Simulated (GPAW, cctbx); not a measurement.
# HfSnIrPdPb: deformation density and structure factors from DFT

Question: by how much does bonding change the X-ray structure factors of HfSnIrPdPb, and what does a routine refinement make of it?

The start was made by putting kin elements into a known structure type; the compound need not exist, or be stable, in this form. All numbers below are calculated.

## Step 1: Relax the structure

The density hangs on the geometry, so cell and atoms are relaxed first, with the symmetry held. The cutoff is set higher than for the density because stress converges slowly with plane waves.

Settings: GPAW 26.7.0, PBE, 570 eV, 4×4×2 k-points (along the axes of the calculation cell), Fermi–Dirac width 0.1 eV, BFGS to 0.03 eV/Å.

```text
cell
1.0
     4.466000000    0.000000000    0.000000000
     0.000000000    4.466000000    0.000000000
     0.000000000    0.000000000   10.453000000
Pb Ir Hf Sn Pd
2 2 2 2 2
Direct
0.500000000 0.500000000 0.500000000
0.000000000 0.000000000 0.500000000
0.500000000 0.500000000 0.000000000
0.000000000 0.000000000 0.000000000
0.500000000 0.000000000 0.757000000
0.000000000 0.500000000 0.243000000
0.500000000 0.000000000 0.129900000
0.000000000 0.500000000 0.870100000
0.500000000 0.000000000 0.369800000
0.000000000 0.500000000 0.630200000
```

```console
$ OMP_NUM_THREADS=1 mpirun -n 4 gpaw python run.py > gpaw.log
```

```text
BFGS:    0      -56.326442        1.796788
BFGS:    1      -56.459545        1.273344
BFGS:    2      -56.671039        1.241229
BFGS:    3      -56.763213        1.149156
...
BFGS:   22      -59.072891        0.187950
BFGS:   23      -59.075861        0.035501
BFGS:   24      -59.076147        0.003117
cell  4.2740 4.2740 12.2483  90.00 90.00 90.00
volume 223.744 A^3, largest force 0.003 eV/A, largest stress 0.02 GPa
```

The cell moved far, while the k-mesh and basis were chosen for the start, so the final shape may be somewhat biased.

After 24 steps the volume has changed by +7.3 % and the energy by -2.750 eV; the largest stress left is 0.02 GPa. It took 17 min on 4 cores of Intel(R) Xeon(R) CPU @ 2.60GHz (Ice Lake) (shared host), peak memory 2.4 GiB.

Relaxed structure: P4/nmm (no. 129, origin choice 1), a = 4.2740 Å, b = 4.2740 Å, c = 12.2483 Å, α = 90.00°, β = 90.00°, γ = 90.00°.

```
atom  mult.    x    y       z
 Pb1      2  1/2  1/2     1/2
 Ir1      2  1/2  1/2       0
 Hf1      2  1/2    0  0.8397
 Sn1      2  1/2    0  0.1419
 Pd1      2  1/2    0  0.3487
```

## Step 2: Density and charge transfer

X-rays see the whole electron density, so the PAW density is rebuilt with its core regions. Subtracting spherical free atoms from the same code cancels the cores and leaves the deformation density Δρ, the part due to bonding.

Settings: PBE, 450 eV, 6×6×2 k-points (along the axes of the calculation cell), Fermi–Dirac width 0.1 eV; primitive cell of 10 atoms.

```console
$ OMP_NUM_THREADS=1 mpirun -n 4 gpaw python run.py > gpaw.log
```

```text
|iter:   1|       0s |  -67.654483 | +0.36 |       |
|iter:   2|       4s |  -60.972466 | -0.74 | -1.06 |
|iter:   3|       7s |  -59.884842 | -1.64 | -1.28 |
...
|iter:  14|      41s |  -58.738093c| -6.76 | -4.67c|
|iter:  15|      44s |  -58.738093c| -7.28 | -5.02c|
|iter:  16|      47s |  -58.738093c| -7.62c| -5.61c|
```

```text
grid (42, 42, 120)  electrons 654.000  moved by bonding 2.667 e
deformation density beyond 0.5 A of the nuclei: max 0.202, min -0.218 e/A^3
atom        x       y       z   Voronoi charge  moment
Pb1    0.5000  0.5000  0.5000     -0.045       0.00
Pb2    0.0000  0.0000  0.5000     -0.045       0.00
Ir3    0.5000  0.5000  0.0000     -0.231       0.00
Ir4    0.0000  0.0000  0.0000     -0.231       0.00
Hf5    0.5000  0.0000  0.8398      0.334       0.00
Hf6    0.0000  0.5000  0.1602      0.334       0.00
Sn7    0.5000  0.0000  0.1419     -0.050       0.00
Sn8    0.0000  0.5000  0.8581     -0.050       0.00
Pd9    0.5000  0.0000  0.3486     -0.008       0.00
Pd10   0.0000  0.5000  0.6514     -0.008       0.00
mean inner potential of superposed free atoms 24.126 V
total magnetic moment 0.000 muB
```

Deformation density in a plane through the shortest contact of the Sn atom at the origin, in 0.01 e/Å³ (clipped at ±99); x from -1.6 to 4.1 Å, y from 2.4 down to -2.4 Å:

```text
  .   1  -1   3   3   1   0   0   1   1   1   1   1  -1  -2   .
  .  -7  -1   3   3   1   0   0   0   1   1   1   1  -2  -1   .
 18   7   1   3   3   1   1   1   1   1   1   2   3   1  -3   0
  0   0   3   2   1   0   1   2   2   2   1   1   4   5   2  -3
  0   1   0  -5  -5  -4   0   4   3  -3  -8  -7  -4   3   4   2
  0  -2  -7  -4   .  -2  -2   5   4 -11 -20   . -20  -6   3   2
 -1  -4  -8  -5   .   .  -3   5   4 -10   .   .  -1  -8   2   2
  0  -2  -7  -4   .  -2  -2   5   4 -11 -20   . -20  -6   3   2
  0   1   0  -5  -5  -4   0   4   3  -3  -8  -7  -4   3   4   2
  0   0   3   2   1   0   1   2   2   2   1   1   4   5   2  -3
 18   7   1   3   3   1   1   1   1   1   1   2   3   1  -3   0
  .  -7  -1   3   3   1   0   0   0   1   1   1   1  -2  -1   .
  .   1  -1   3   3   1   0   0   1   1   1   1   1  -1  -2   .
```

Atoms in or within 0.15 Å of the plane: Sn (0.0, 0.0), Pd (2.5, 0.0) Å. Dots mark points within about 0.45 Å of a nucleus; large values next to them are atomic features.

Ir gains most (-0.23 e) and Hf loses most (+0.33 e), which isn't the order of electronegativity: valence and coordination count too, and Voronoi cells cut space at the midplane whatever the atoms' sizes. Along the shortest contact from the Sn atom at the map's origin, Sn–Pd at 2.53 Å, Δρ is +0.07 e/Å³ at the midpoint: a modest build-up. At the midpoints of other shortest contacts it is +0.02 (Ir–Sn, 2.75 Å), +0.05 (Pb–Pd, 2.83 Å), +0.06 (Ir–Hf, 2.90 Å) and +0.03 (Pb–Pb, 3.02 Å) e/Å³. Point values carry grid noise of about 0.01 e/Å³. The run needed 16 iterations, 62 s.

## Step 3: From the density to structure factors

The Fourier components of Δρ, added to those of the free atoms, give the static X-ray structure factors; the Mott–Bethe relation turns them into the Fourier components V of the potential that fast electrons feel.

```text
static structure factors of the conventional cell: F in electrons, V (Mott-Bethe) in volts
   h  k  l      d  |F| table  |F| free   |F| DFT   change   |V| free  |V| DFT  change %
   0  0  1 12.2483    75.226    75.345    75.523    0.177     3.067    2.522    -17.8
   0  0  2  6.1242   198.260   198.204   198.730    0.526     5.445    5.041     -7.4
   0  0  3  4.0828   140.659   140.753   140.861    0.107     4.542    4.506     -0.8
   1  0  1  4.0354    26.330    26.181    26.302    0.121     1.604    1.563     -2.5
   1  0  2  3.5049   108.723   108.478   108.201   -0.278     2.736    2.806      2.6
   0  0  4  3.0621    61.241    61.231    61.255    0.024     0.386    0.382     -1.2
   1  1  0  3.0222     9.468     9.423     8.329   -1.094     1.605    1.810     12.7
   1  0  3  2.9522    45.034    45.002    44.568   -0.433     1.576    1.653      4.9
   1  1  1  2.9342    83.553    83.633    83.491   -0.142     2.242    2.267      1.1
   1  1  2  2.7101   369.722   369.446   369.075   -0.371     9.218    9.274      0.6
   1  0  4  2.4892   106.770   106.584   106.013   -0.571     2.577    2.650      2.8
   0  0  5  2.4497     6.380     6.248     6.049   -0.199     0.031    0.055     79.4
   1  1  3  2.4291   112.006   111.840   112.141    0.301     2.685    2.649     -1.4
   1  1  4  2.1510   459.151   458.736   457.912   -0.823    10.807   10.885      0.7
```

The largest X-ray change is -1.09 e on 110, 11.6 % of |F|. For electrons V goes as (Z − F)/g², so a change of F counts against Z − F, which is small at low angle and wherever the atoms' terms cancel: |V| of 001 moves by -17.8 % (3.07 to 2.52 V) against +0.2 % in |F|. The last three rows still change by up to 0.82 e; the table stops while the angles are still low. The tabulated Hartree–Fock atoms differ from the free DFT atoms by up to 0.42 e, so the choice of reference atom matters too.

## Step 4: Refining ordinary atoms against data with bonding

Routine crystallography fits spherical atoms. To see the bias, intensities are simulated from tabulated atoms plus the DFT change ΔF, so that bonding alone can misfit (10214 reflections of the full sphere, merged to the counts below, to 0.45 Å, 1 % proportional noise plus counting noise, assumed isotropic U as listed, Δρ smeared by the mean U) and refined with cctbx over different ranges.

```
                    range  data      R1  GooF  U Pb1 (true 0.0056)  U Ir1 (true 0.0058)  U Hf1 (true 0.0059)  U Sn1 (true 0.0069)  largest shift (Å)  Δρ max, min (e/Å³)
                 all data   832  0.0054  0.97               0.0056               0.0058               0.0059               0.0069             0.0001         0.68, -1.10
 low resolution, d > 0.84   154  0.0038  0.95               0.0056               0.0058               0.0059               0.0068             0.0002         0.32, -0.34
     high order, d < 0.75   625  0.0063  0.97               0.0056               0.0058               0.0059               0.0069             0.0002         0.67, -0.83
occupancies free, d > 0.7   252  0.0041  0.94               0.0056               0.0058               0.0060               0.0069             0.0002         0.39, -0.39
```

With all data GooF is 0.97, so at this noise the bonding hardly shows; the top residual peak, near noise level, lies 1.51 Å from Sn and 1.75 Å from Ir. No U is off by more than 3 s.u. at low resolution. With Pb1 held at 1 and the scale free, the other occupancies refine to Ir1 1.000(0.001), Hf1 1.000(0.001), Sn1 1.001(0.001) and Pd1 0.999(0.002), within three s.u. of full.

## Step 5: Answer

Bonding moves 2.67 e in the primitive cell of HfSnIrPdPb and changes the structure factors of the conventional cell in the table above by at most 1.09 e (110, 11.6 %). The shortest bond, Sn–Pd, has Δρ = +0.07 e/Å³ at its midpoint. With all data GooF is 0.97, so at this noise the bonding hardly shows. Limits: static density, frozen cores, no spin–orbit coupling.

[Outputs are excerpts: Python notices, other lines and further rows are left out; steps that failed or that the build refused (PBEsol, TPSS) are not shown.]

[Logs are printed without paths, hosts, clocks, repeated set-up lines and the standing remarks that a program may print on its own settings, such as how far it seeks lower states.]
